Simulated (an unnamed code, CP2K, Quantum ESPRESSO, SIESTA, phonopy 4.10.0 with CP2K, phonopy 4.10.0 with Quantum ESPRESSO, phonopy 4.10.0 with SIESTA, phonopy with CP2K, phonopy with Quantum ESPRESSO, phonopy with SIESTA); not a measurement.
# SiTe (F-43m): frozen phonons in the unit cell

Aim: the zone-centre modes of SiTe (F-43m) from the forces on displaced atoms, in more than one program.

Program: Quantum ESPRESSO 7.5. Level of theory: DFT PBE, plane waves, GBRV ultrasoft pseudopotentials (first level). Results are calculated unless marked as measured.

Report form: the programs' logs are mostly left out.

The structure was built from a prototype and need not be the compound's stable phase.

**1. Set-up**

Symmetry: F-43m, No. 216, cubic system. The conventional cell has a = 6.694 Å, b = 6.694 Å, c = 6.694 Å, α = 90.00°, β = 90.00°, γ = 90.00°. Si has 4 Te at 2.90 Å nearest. Nearest to Te lie 4 Si at 2.90 Å. Farther neighbours and most contacts between anions are not listed.

**2. A first look**

A cheap run with smearing and empty bands tells whether the crystal has a gap, which sets the smearing width and the k meshes later on.

This step: DFT PBE, scalar-relativistic, plane waves, PAW; PAW set soft_1 (unnamed code).

Input file input.yaml:

```yaml
crystal:
  lattice:
    - [0.0, 3.34681, 3.34681]
    - [3.34681, 0.0, 3.34681]
    - [3.34681, 3.34681, 0.0]
  atoms:
    - { symbol: Si, position: [0.0, 0.0, 0.0] }
    - { symbol: Te, position: [0.75, 0.75, 0.75] }
kpoints:
  mp_grid: { grid: [6, 6, 6] }
hamiltonian:
  xc: pbe
  pseudopotentials: { kind: paw, paw: { folder: soft_1 } }
scf:
  occupations: { method: gaussian, width: 0.1 }
output:
  forces: true
  stress: true
  eigenvalues: true
```

Command:

```console
$ dft run input.yaml --threads 4 --pin off --max-ram 9216MiB --backend cpu --events-out ev --progress --plain --runs-dir out
```

Wall time 4 s (4 threads of Intel Xeon at 2.50GHz (Skylake/Cascade Lake), shared host); peak memory 0.34 GiB; 4.3 s of CPU time.

Numbers from this step:

| Property | Result |
| --- | --- |
| pressure | -1.273 GPa |
| volume per atom | 37.49 Å³ |
| gap on the k-mesh | 0 eV |

No gap opens on this mesh, so smearing is kept; the start stands at -1.3 GPa.

**3. The level's own cell, Quantum ESPRESSO PBE**

A level has its own equilibrium cell, which is sought here; levels that aren't relaxed below take the first one's cell. Plane waves with GBRV ultrasoft potentials: the basis doesn't move with the atoms and converges with the cutoff.

This step: DFT PBE, plane waves, GBRV ultrasoft pseudopotentials (Quantum ESPRESSO 7.5).

Input file relax.py:

```python
import os
import numpy as np
from ase.io import read, write
from ase.calculators.espresso import Espresso, EspressoProfile
from ase.constraints import FixSymmetry
from ase.optimize import BFGS
from ase.filters import FrechetCellFilter

def calculator(label):
    return Espresso(profile=EspressoProfile(command='mpirun -n 4 pw.x -nk 4', pseudo_dir=os.path.abspath('pseudo')), directory=label,
                    pseudopotentials={'Si': 'Si.upf', 'Te': 'Te.upf'}, kpts=(12, 12, 12),
                    input_data=dict(ecutwfc=54.0, ecutrho=324.0, occupations='smearing', smearing='fd', degauss=0.00735, conv_thr=1e-10,
                                    mixing_beta=0.7, electron_maxstep=200, tprnfor=True, tstress=True))

atoms = read('POSCAR')
atoms.set_constraint(FixSymmetry(atoms, symprec=1e-3))
atoms.calc = calculator('relax')
opt = BFGS(FrechetCellFilter(atoms), trajectory='relax.traj')
if not opt.run(fmax=0.002, steps=80):
    raise RuntimeError('relaxation not converged')
print('cell', atoms.cell.cellpar().round(4), 'volume per atom', round(atoms.get_volume() / len(atoms), 4))
```

Input file POSCAR:

```
Si Te
 1.0000000000000000
     0.0000000000000000    3.3468100000000001    3.3468100000000001
     3.3468100000000001    0.0000000000000000    3.3468100000000001
     3.3468100000000001    3.3468100000000001    0.0000000000000000
 Si  Te 
   1   1
Direct
  0.0000000000000000  0.0000000000000000 -0.0000000000000000
  0.7500000000000000  0.7500000000000000  0.7500000000000001
```

Command:

```console
$ python relax.py
```

The steps of the relaxation:

```csv
step,energy less that of the first step (eV),volume (Å³)
1,0.0000,74.98
2,-0.0051,74.41
3,-0.0229,70.19
4,-0.0230,70.36
```

```csv
"conventional cell, symmetrised",before,after,change
a (Å),6.694,6.553,-2.1 %
b (Å),6.694,6.553,-2.1 %
c (Å),6.694,6.553,-2.1 %
volume (Å³/atom),37.49,35.18,-6.2 %
```

The relaxed structure:

```
Si Te
1.0
     0.00000    3.27673    3.27673
     3.27673    0.00000    3.27673
     3.27673    3.27673    0.00000
Si Te
1 1
Direct
  0.00000 0.00000 0.00000
  0.75000 0.75000 0.75000
```

Numbers from this step:

* volume per atom: 35.18 Å³

The cutoff is raised for this step, since the stress converges more slowly than the forces and a low one would shrink the cell.

**4. Displaced cells, Quantum ESPRESSO PBE (own cell)**

At the zone centre all cells move alike, so single atoms of the unit cell are moved, by 0.02 Å along the few directions that symmetry leaves unlike.

Input file forces.py:

```python
import os
import numpy as np
from ase.io import read, write
from ase.calculators.espresso import Espresso, EspressoProfile
from glob import glob

def calculator(label):
    return Espresso(profile=EspressoProfile(command='mpirun -n 4 pw.x -nk 4', pseudo_dir=os.path.abspath('pseudo')), directory=label,
                    pseudopotentials={'Si': 'Si.upf', 'Te': 'Te.upf'}, kpts=(12, 12, 12),
                    input_data=dict(ecutwfc=40.0, ecutrho=240.0, occupations='smearing', smearing='fd', degauss=0.00735, conv_thr=1e-10,
                                    mixing_beta=0.7, electron_maxstep=200, tprnfor=True, tstress=False))

forces = []
for name in sorted(glob('POSCAR-*')):
    atoms = read(name, format='vasp')
    atoms.calc = calculator(name.replace('POSCAR', 'disp'))
    forces.append(atoms.get_forces())
    print(name, 'energy', round(atoms.get_potential_energy(), 6), 'eV  largest force', round(float(abs(forces[-1]).max()), 5), 'eV/A', flush=True)
np.save('forces.npy', np.array(forces))
```

Input file POSCAR:

```
Si Te
 1.0000000000000000
     0.0000000000000000    3.2767311000000001    3.2767311000000006
     3.2767310999999992    0.0000000000000000    3.2767311000000006
     3.2767310999999997    3.2767311000000006    0.0000000000000000
 Si  Te 
   1   1
Direct
  0.0000000000000000 -0.0000000000000000  0.0000000000000000
  0.7500000000000001  0.7499999999999998  0.7500000000000000
```

Input file displace.py:

```python
import phonopy
from phonopy.interface.calculator import read_crystal_structure, write_supercells_with_displacements

cell, info = read_crystal_structure('POSCAR', interface_mode='vasp')
ph = phonopy.Phonopy(cell, supercell_matrix=[1, 1, 1], primitive_matrix='P')
ph.generate_displacements(distance=0.02)
write_supercells_with_displacements('vasp', ph.supercell, ph.supercells_with_displacements)
ph.save('phonopy_disp.yaml')
print(len(ph.supercells_with_displacements), 'displaced supercells of', len(ph.supercell), 'atoms')
```

Command:

```console
$ python displace.py
$ python forces.py
```

The largest force component is 0.038 eV/Å. The forces are taken at 40 Ry, well under the cutoff of the relaxation, so they carry a larger basis error.

**5. From forces to phonons, Quantum ESPRESSO PBE (own cell)**

Forces over shifts give the constants, symmetry fills in the rest, and the drift of the forces is removed so that the acoustic modes vanish at Γ.

Input file phonons.py:

```python
import numpy as np
import phonopy

ph = phonopy.load('phonopy_disp.yaml', produce_fc=False, is_nac=False)
f = np.load('forces.npy')
ph.forces = f - f.mean(axis=1, keepdims=True)
ph.produce_force_constants()
ph.symmetrize_force_constants()
ph.run_qpoints([[0, 0, 0]])
print('THz', np.round(ph.qpoints.frequencies[0], 3))
ph.set_irreps([0, 0, 0], degeneracy_tolerance=0.05)
ph.show_irreps()
```

Command:

```console
$ python phonons.py
```

Numbers from this step:

```
highest optical zone-centre mode (no LO-TO term) : 179.3 cm⁻¹
lowest optical zone-centre mode                  : 179.3 cm⁻¹
```

No LO-TO term; unit eigenvectors of the mass-weighted matrix. Modes at Γ, with each element's share of the kinetic energy:

```csv
mode,frequency (cm⁻¹),symmetry,Si %,Te %
1,0.0,T2,18,82
2,0.0,T2,18,82
3,0.0,T2,18,82
4,179.3,T2,82,18
5,179.3,T2,82,18
6,179.3,T2,82,18
```

Displacements in mode 6 (179.3 cm⁻¹), the largest set to 1:
```
Si1  1.00  0.62 -0.21
Te2 -0.22 -0.14  0.05
```

The lowest optical mode at Γ lies at 179 cm⁻¹.

**6. Forces on displaced atoms, CP2K PBE DZVP-MOLOPT-SR-GTH**

Gaussian orbitals (DZVP-MOLOPT-SR-GTH) carry the states and a plane-wave grid the density; both limit the forces.

This step: DFT PBE, Gaussian and plane waves, DZVP-MOLOPT-SR-GTH basis, GTH pseudopotentials (CP2K 2026.2).

Input file forces.py:

```python
import os
import numpy as np
from ase.io import read, write
from ase.units import Rydberg
from ase.calculators.cp2k import CP2K
from glob import glob

INP = '''&FORCE_EVAL
 &DFT
  &XC
   &XC_FUNCTIONAL PBE
   &END
  &END
  &MGRID
   REL_CUTOFF 60
  &END
  &QS
   EPS_DEFAULT 1E-12
  &END
  &KPOINTS
   SCHEME MONKHORST-PACK 12 12 12
   GAMMA_CENTERED T
  &END
  &SCF
   EPS_SCF 2E-8
   SCF_GUESS ATOMIC
   ADDED_MOS 8
   &DIAGONALIZATION
   &END
   &MIXING
    METHOD BROYDEN_MIXING
    ALPHA 0.2
    NBUFFER 10
   &END
   &SMEAR
    METHOD FERMI_DIRAC
    ELECTRONIC_TEMPERATURE 1160
   &END
  &END
 &END
&END'''

def calculator(label):
    return CP2K(command='mpirun -n 4 cp2k.psmp -s', label=label, xc=None, basis_set='DZVP-MOLOPT-SR-GTH', basis_set_file='BASIS_MOLOPT',
                potential_file='GTH_POTENTIALS', pseudo_potential='GTH-PBE', cutoff=800 * Rydberg, max_scf=200,
                stress_tensor=False, print_level='MEDIUM', inp=INP)

forces = []
for name in sorted(glob('POSCAR-*')):
    atoms = read(name, format='vasp')
    atoms.calc = calculator(name.replace('POSCAR', 'disp'))
    forces.append(atoms.get_forces())
    print(name, 'energy', round(atoms.get_potential_energy(), 6), 'eV  largest force', round(float(abs(forces[-1]).max()), 5), 'eV/A', flush=True)
    atoms.calc.close()
np.save('forces.npy', np.array(forces))
```

POSCAR is that of step 4.

displace.py is that of step 4.

Command:

```console
$ python displace.py
$ python forces.py
```

Worked out from the results:

- net force left over, by displaced cell: 1.00e-5, 1.30e-4 eV/Å

The largest force component is 0.038 eV/Å.

**7. From forces to phonons, CP2K PBE DZVP-MOLOPT-SR-GTH**

phonons.py is that of step 5.

Command:

```console
$ python phonons.py
```

Worked out from the results:

| Quantity | Value |
| --- | --- |
| highest optical zone-centre mode (no LO-TO term) | 179.2 cm⁻¹ |
| lowest optical zone-centre mode | 179.2 cm⁻¹ |

No LO-TO term; unit eigenvectors of the mass-weighted matrix. Modes at Γ, with each element's share of the kinetic energy:

```csv
mode,frequency (cm⁻¹),symmetry,Si %,Te %
1,0.0,T2,18,82
2,0.0,T2,18,82
3,0.0,T2,18,82
4,179.2,T2,82,18
5,179.2,T2,82,18
6,179.2,T2,82,18
```

The highest optical mode goes from 179.3 cm⁻¹ in the first level to 179.2 cm⁻¹ in the same cell.

**8. Side by side: Quantum ESPRESSO PBE GBRV ultrasoft 40 (own cell) and CP2K PBE DZVP-MOLOPT-SR-GTH 800**

Modes are matched by rank at each shared wavevector, so modes of unlike symmetry can be paired where their order differs.

Worked out from the results:

- root-mean-square difference: 0.12 cm⁻¹
- largest difference: 0.12 cm⁻¹

Mode numbers are those of the first run; the acoustic modes at Γ are left out. Frequencies side by side, by row:

```csv
q (reciprocal lattice),mode,Quantum ESPRESSO PBE GBRV ultrasoft 40 (own cell) (cm⁻¹),CP2K PBE DZVP-MOLOPT-SR-GTH 800 (cm⁻¹)
0 0 0,4,179.3,179.2
0 0 0,5,179.3,179.2
0 0 0,6,179.3,179.2
```

The largest difference on the solved modes is 0.12 cm⁻¹, 0.067 % of the first level's highest frequency.

**9. The ladder**

Results are set side by side.

Optical modes at the zone centre, no LO-TO term. Levels:

```csv
level,volume (Å³/atom),highest (cm⁻¹),median (cm⁻¹),lowest optical (cm⁻¹),imaginary modes
Quantum ESPRESSO PBE GBRV ultrasoft 40 (own cell),35.18,179.3,179.3,179.3,0
CP2K PBE DZVP-MOLOPT-SR-GTH 800,35.18,179.2,179.2,179.2,0
```

The highest mode spans 179.2 to 179.3 cm⁻¹ over the rows.

**10. Summary of results**

```json
{
 "space group after relaxation": "F-43m",
 "highest and lowest optical mode, Quantum ESPRESSO PBE GBRV ultrasoft 40 (own cell)": "179 and 179 cm⁻¹",
 "highest and lowest optical mode, CP2K PBE DZVP-MOLOPT-SR-GTH 800": "179 and 179 cm⁻¹",
 "highest optical zone-centre mode (no LO-TO term) (first level)": "179.3 cm⁻¹"
}
```

In words: With Quantum ESPRESSO PBE the optical modes of SiTe at the zone centre lie at 179 cm⁻¹, so it is stable at Γ. In the first level's cell, CP2K PBE DZVP-MOLOPT-SR-GTH 800 misses Quantum ESPRESSO PBE GBRV ultrasoft 40 by 0.067 % of its highest frequency (root mean square). Where modes are paired by rank, a crossing of modes can hide larger changes than these shares show. Run on this crystal but set aside and not shown: SIESTA PBE SZP (a faulty published potential; it missed the first level by 21 % in the root mean square); SIESTA PBE DZP (a faulty published potential; it missed the first level by 5.2 % in the root mean square); SIESTA PBE SZP (a faulty published potential; it missed the first level by 22 % in the root mean square). No row of the table has an imaginary mode at the zone centre; other wavevectors were not solved. Left out of this account: PBE with numerical atomic orbitals (DZP), PseudoDojo NC converted to PSML, since a potential file or the pair correction is known to be faulty here; PBE with numerical atomic orbitals (SZP), PseudoDojo NC converted to PSML, since a potential file or the pair correction is known to be faulty here. What is said of the levels holds for those shown. These are harmonic frequencies at zero temperature: anharmonic shifts and linewidths and thermal expansion are left out. Spin-orbit coupling is left out, which can matter for the heavy elements here. The functional closes or nearly closes the gap here, so the crystal was run with smearing as for a metal, whatever it is in nature. The structure is a hypothetical one, built on a prototype. The electrons are smeared by 0.0999611 eV in the forces, which acts like an electron temperature; in a metal or semimetal, modes can move by several per cent with it and with the k mesh.

[Host names and launcher messages were left out of these logs when they were recorded.]

[Logs are printed without paths, hosts, clocks, repeated set-up lines and the standing remarks that a program may print on its own settings, such as how far it seeks lower states.]

[Hosts, paths, dates, database ids (printed as entryN), source tags and the programs' standing remarks are cut or masked in the printed files.]
